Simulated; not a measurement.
# Quasiparticle gap of SnH2C (chair-type functionalised monolayer)

How far does one-shot GW move the PBE gap of SnH2C (chair-type functionalised monolayer)?

Program: an electronic-structure code. Level of theory: PBE, then G0W0 on it, plane waves, PAW. Results are calculated unless marked as measured.

Report form: the programs' logs are mostly left out.

## 1. Starting point

The cell holds 4 atoms: 1 C, 1 Sn and 2 H. Its edges and angles: a = 3.424 Å, b = 3.424 Å, c = 34.000 Å, α = 90.0°, β = 90.0°, γ = 120.0°. Vacuum lies along c.

As a file:

```cif
data_structure
_symmetry_space_group_name_H-M 'P 1'
_symmetry_Int_Tables_number 1
_cell_length_a 3.4242
_cell_length_b 3.4242
_cell_length_c 34.0000
_cell_angle_alpha 90.000
_cell_angle_beta 90.000
_cell_angle_gamma 120.000
_cell_volume 345.25
loop_
_atom_site_label
_atom_site_type_symbol
_atom_site_fract_x
_atom_site_fract_y
_atom_site_fract_z
_atom_site_occupancy
C1 C 0.33333 0.66667 0.51969 1
Sn2 Sn 0.66667 0.33333 0.49913 1
H3 H 0.33333 0.66667 0.55023 1
H4 H 0.66667 0.33333 0.44977 1
```

The start is a generated structure, not a measured one. The Coulomb interaction is cut off across the vacuum.

## 2. Relaxation

Gaps follow bond lengths, so the structure is brought to rest first.

This step: DFT, PBE, plane waves, PAW; PAW set soft_1.

The input, input.yaml:

```yaml
crystal:
  lattice:
    - [3.4242377, 0.0, 0.0]
    - [-1.71211885, 2.9654768368, 0.0]
    - [0.0, 0.0, 34.0]
  atoms:
    - { symbol: C, position: [0.3333333333, 0.6666666667, 0.5196892157] }
    - { symbol: Sn, position: [0.6666666667, 0.3333333333, 0.4991313725] }
    - { symbol: H, position: [0.3333333333, 0.6666666667, 0.5502333334] }
    - { symbol: H, position: [0.6666666667, 0.3333333333, 0.4497666666] }
  periodic: [true, true, false]
kpoints:
  mp_grid: { grid: [9, 9, 1] }
hamiltonian:
  xc: pbe
  pseudopotentials: { kind: paw, paw: { folder: soft_1 } }
scf:
  occupations: { method: fermi_dirac, width: 0.02 }
relax:
  f_tol: 0.01
  max_steps: 100
  cell: {}
```

Launch:

```sh
dft run input.yaml --threads 4 --pin off --max-ram 17510MiB --backend cpu --events-out ev --progress --plain --runs-dir out
```

It took 15 s on 4 threads of Arm Neoverse V1, shared host; peak memory 0.57 GiB.

The steps of the relaxation:

```
step  energy less that of the first step (eV)  largest force component (eV/Å)  volume (Å³)
   1                                   0.0000                          2.2637       345.25
   2                                  -0.2608                          0.7042       371.91
   3                                  -0.2828                          0.0745       380.66
   4                                  -0.2830                          0.0437       382.31
   5                                  -0.2831                          0.0077       382.18
  6*                                  -0.2900                          0.0097       382.18
   7                                  -0.2900                          0.0015       382.71
  8*                                  -0.2900                          0.0014       382.71
```

Relaxation steps marked * repeat the geometry before them on a plane-wave basis chosen anew for their cell, so energy and pressure can jump there.

Forces are held to the 6 operations that the run works with; a distortion that breaks them can't arise in this run.

```
cell as run  before  after  change
      a (Å)   3.424  3.605  +5.3 %
      b (Å)   3.424  3.605  +5.3 %
```

The atoms that moved most (Å, along periodic axes as changes of fractional coordinates times the final cell, across vacuum about the mean position):

```
atom     dx     dy      dz  length
  H3  0.000  0.000   0.044   0.044
  H4  0.000  0.000  -0.040   0.040
  C1  0.000  0.000  -0.019   0.019
 Sn2  0.000  0.000   0.014   0.014
```

The relaxed structure:

```cif
data_structure
_symmetry_space_group_name_H-M 'P 1'
_symmetry_Int_Tables_number 1
_cell_length_a 3.6052
_cell_length_b 3.6052
_cell_length_c 34.0000
_cell_angle_alpha 90.000
_cell_angle_beta 90.000
_cell_angle_gamma 120.000
_cell_volume 382.71
loop_
_atom_site_label
_atom_site_type_symbol
_atom_site_fract_x
_atom_site_fract_y
_atom_site_fract_z
_atom_site_occupancy
C1 C 0.33333 0.66667 0.51914 1
Sn2 Sn 0.66667 0.33333 0.49955 1
H3 H 0.33333 0.66667 0.55154 1
H4 H 0.66667 0.33333 0.44858 1
```

## 3. The PBE band structure

Levels along a band path, at the cheap level, show where the edges lie and whether the meshes to come will hold them.

The cell differs from the one that the last finished run ended in (c 34.000 → 30.200 Å).

The input, input.yaml:

```yaml
crystal:
  lattice:
    - [3.6052135561, 0.0, 0.0]
    - [-1.8026067781, 3.1222065257, 0.0]
    - [0.0, 0.0, 30.2]
  atoms:
    - { symbol: C, position: [0.3333333333, 0.6666666667, 0.5214790811] }
    - { symbol: Sn, position: [0.6666666667, 0.3333333333, 0.4994250545] }
    - { symbol: H, position: [0.3333333333, 0.6666666667, 0.5579564169] }
    - { symbol: H, position: [0.6666666667, 0.3333333333, 0.4420435831] }
  periodic: [true, true, false]
kpoints:
  mp_grid: { grid: [6, 6, 1] }
  band_path:
    path:
      - [0, 0, 0]
      - [0.5, 0, 0]
      - [0.3333333333333, 0.3333333333333, 0]
      - [0, 0, 0]
    npoints: 10
hamiltonian:
  xc: pbe
  pseudopotentials: { kind: paw, paw: { folder: soft_1 } }
scf:
  occupations: { method: fermi_dirac, width: 0.02 }
  n_extra_bands: 5
output:
  eigenvalues: true
  forces: true
  stress: true
  write_density: true
  write_potential: true
  elf: true
  volumetric_format: npy
```

It took 4.1 s on 4 threads; peak memory 0.53 GiB.

Numbers from this step:

* filled bands: 10
* gap: 2.159 eV
* valence top at: Γ
* conduction bottom at: Γ
* least direct gap: 2.159 eV
* cell height: 30.20 Å
* thickness between outer atoms: 3.501 Å
* ionisation potential (top face): 4.208 eV
* electron affinity (top face): 2.050 eV

The gap is direct, at Γ.

Electronic bands along the path, in eV, zero at the top of the highest nominally filled band:

```
  point  band 7  band 8  band 9  band 10  band 11  band 12  band 13  band 14
      Γ   -6.73   -2.32    0.00     0.00     2.16     3.83     4.63     4.81
halfway   -6.49   -2.95   -2.19    -0.87     3.53     4.62     5.05     5.55
      M   -6.87   -4.32   -2.33    -1.54     3.28     4.80     6.05     6.91
halfway   -6.79   -4.19   -2.69    -2.21     4.29     5.22     6.33     6.46
      K   -6.73   -3.92   -3.61    -2.26     4.81     5.73     5.94     6.69
halfway   -6.46   -3.15   -2.28    -1.52     4.27     4.85     5.23     5.64
      Γ   -6.73   -2.32    0.00     0.00     2.16     3.83     4.63     4.81
```

ELF in the ca plane at fractional y = 0.333, with atoms of Sn and H within 0.2 Å of it. It is the smooth field of the valence electrons, not physical close to the nuclei.

Ten even steps from '0' (0.00 × 1e-1) to '9' (9.99 × 1e-1), each cell a mean:
```
00000000000000136899852222332100000000000000
00000000000001489999972101222100000000000000
00000000000002699999972000132100000000000000
00000000000001699999972000122100000000000000
00000000000000268999962211232100000000000000
00000000000000013577632233442100000000000000
00000000000000000001101245643221000000000000
00000000000000000000000246643332100000000000
00000000000000000233211235542111000000000000
```
Columns run along c (16.0 Å, from fractional 0.21 to 0.74 of the cell), rows up along a (3.6 Å). Atoms in or near the plane, at fractional coordinates: Sn at (0.50, 0.67), H at (0.44, 0.67).

Electrostatic potential energy in the ca plane at fractional y = 0.333, with atoms of Sn and H within 0.2 Å of it. With pseudopotentials it is smooth inside the atoms' cores, unlike the true potential.

Ten even steps from '0' (-27 eV) to '9' (1 eV), each cell a mean:
```
99999999999999999975212689999999999999999999
99999999999999986750130168999999999999999999
99999999999999950230795048999999999999999999
99999999999999962440483058999999999999999999
99999999999999998862000378999999999999999999
99999999999999999987545789999999999999999999
99999999999999999998888889999999999999999999
99999999999999999998888889999999999999999999
99999999999999999988777889999999999999999999
```
Columns run along c (16.0 Å, from fractional 0.25 to 0.78 of the cell; values clipped at the 3rd and 97th percentile), rows up along a (3.6 Å). Atoms in or near the plane, at fractional coordinates: Sn at (0.50, 0.67), H at (0.44, 0.67).

## 4. The quasiparticle correction

G0W0 replaces the xc potential by the self-energy, built once from these orbitals. Only a window of levels is corrected, while the sums run over the empty bands that the input names. This step takes PAW set soft_1 files.

This step: G0W0 on PBE, plane waves, PAW; PAW set soft_1.

input.yaml, the sections that differ from step 3:

```yaml
kpoints:
  mp_grid: { grid: [6, 6, 1] }
scf:
  occupations: { method: fixed }
  convergence: { dr2_threshold: 1.0e-10 }
gw:
  n_empty_bands: 659
  ecut_chi: 90.0
  qp_bands: [v2, c2]
  qp_kpoints: band_edges
  screening: { model: contour_deformation }
# crystal, hamiltonian: as in step 3
# output: removed
```

Wall time 8.1 min (4 threads); peak memory 7.6 GiB; 32 min of CPU time.

Numbers from this step:

```
bands summed                                 : 669
plane waves in the screening matrix          : 665
q-points in the mesh                         : 36
G0W0 gap on the mesh                         : 3.673 eV
k of the valence top                         : 0, 0, 0
k of the conduction bottom                   : 0, 0, 0
starting gap on the mesh                     : 2.159 eV
Z at the valence top                         : 0.7517
Z at the conduction bottom                   : 0.7895
least direct G0W0 gap on the computed points : 3.673 eV
```

The gap on the mesh goes from 2.16 eV to 3.67 eV, a correction of +1.51 eV. Between the two edge states, bare exchange in place of the xc potential would open the gap by 5.90 eV, and correlation takes back 4.38 eV.

Limits: finite bands, cutoff and mesh; coarse mesh for a sheet; no spin-orbit coupling. v1 is the top filled band, c1 the lowest empty one. The levels before and after the correction (eV, zero at the valence-band top of each column):

```
           conduction bottom  valence top
Kohn-Sham               2.16         0.00
     G0W0               3.67         0.00
```

```
             level  occupation  energy (eV)
Kohn-Sham  Γ v2-v1           2        0.000
Kohn-Sham     Γ c1           0        2.159
Kohn-Sham     Γ c2           0        3.833
     G0W0  Γ v2-v1           2        0.000
     G0W0     Γ c1           0        3.673
     G0W0     Γ c2           0        4.934
```

The parts of the quasiparticle energy at the two band edges (eV; QP = start + Σx + Σc − Vxc):

```
 run               edge  start      Σx     Σc     Vxc     Z     QP
G0W0        valence top  -4.91  -17.83   1.35  -15.75  0.75  -5.63
G0W0  conduction bottom  -2.75   -8.28  -3.03  -12.11  0.79  -1.96
```

## 5. What spin-orbit coupling does to the gap

Spin-orbit coupling can split or shift the edges; a non-collinear run measures by how much.

This step: DFT, PBE with spin-orbit coupling, plane waves, PAW; PAW set soft_1.

The input, input.yaml:

```yaml
crystal:
  lattice:
    - [3.6052135561, 0.0, 0.0]
    - [-1.8026067781, 3.1222065257, 0.0]
    - [0.0, 0.0, 30.2]
  atoms:
    - { symbol: C, position: [0.3333333333, 0.6666666667, 0.5214790811] }
    - { symbol: Sn, position: [0.6666666667, 0.3333333333, 0.4994250545] }
    - { symbol: H, position: [0.3333333333, 0.6666666667, 0.5579564169] }
    - { symbol: H, position: [0.6666666667, 0.3333333333, 0.4420435831] }
  periodic: [true, true, false]
kpoints:
  mp_grid: { grid: [9, 9, 1] }
  band_path:
    path:
      - [0, 0, 0]
      - [0.5, 0, 0]
      - [0.3333333333333, 0.3333333333333, 0]
      - [0, 0, 0]
    npoints: 10
hamiltonian:
  xc: pbe
  pseudopotentials: { kind: paw_fr, paw: { folder: soft_1 } }
scf:
  occupations: { method: fixed }
  n_extra_bands: 10
magnetization:
  noncollinear: true
  spin_orbit: true
output:
  eigenvalues: true
  forces: true
  stress: true
```

Elapsed: 28 s, on 4 threads; peak memory 1.2 GiB.

Numbers from this step:

```
filled bands                    : 20
gap                             : 2.123 eV
valence top at                  : Γ
conduction bottom at            : Γ
least direct gap                : 2.123 eV
cell height                     : 30.20 Å
thickness between outer atoms   : 3.501 Å
ionisation potential (top face) : 4.176 eV
electron affinity (top face)    : 2.053 eV
```

The gap stands −0.04 eV against PBE.

With spin-orbit coupling the PBE gap goes from 2.159 eV to 2.123 eV, a change of −0.036 eV, read at the same corners and edge points and on the mesh. Added to the G0W0 gap, 3.673 eV, it gives 3.637 eV.

## 6. Results

- PBE gap: 2.16 eV, direct
- G0W0 gap on the mesh: 3.67 eV, from k = Γ to k = Γ
- with the spin-orbit change: 3.64 eV
- GW settings: 6×6×1 mesh, 659 empty bands, screening to 90 eV, PAW set soft_1 files
- known limits: not at the basis limit; coarse mesh for a sheet

The correction moves the gap on the mesh from 2.16 eV to 3.67 eV (+1.51 eV): the valence edge shifts by −0.73 eV and the conduction edge by +0.79 eV on the run's own scale; in a sheet such absolute shifts are far from their band limit. Z is 0.75 and 0.79 at the edges, as usual for well-defined quasiparticles. The GW step took 8.1 min, about 118 times the 4.1 s of the PBE step. The run is at finite bands, cutoff and mesh; with a second rung (316 bands and 54 eV gave 3.52 eV, 669 bands and 90 eV 3.67 eV), a line in one over the bands estimates the limit at 3.81 eV on this mesh. The mesh in the plane is coarse for a sheet; gap and any exciton binding can still move on denser ones.

[Paths, hosts, dates, memory and timing lines, banners, echoed tables and standing remarks are left out of the program output.]

[Logs are printed without paths, hosts, clocks, repeated set-up lines and the standing remarks that a program may print on its own settings, such as how far it seeks lower states.]

[Runs of the session that timed out or met a known fault of the program may be left out.]

[Cells called generated may have been cut or substituted from an entry of the Crystallography Open Database or the Materials Project.]

[Hosts, paths, dates, database ids (printed as entryN), source tags and the programs' standing remarks are cut or masked in the printed files.]
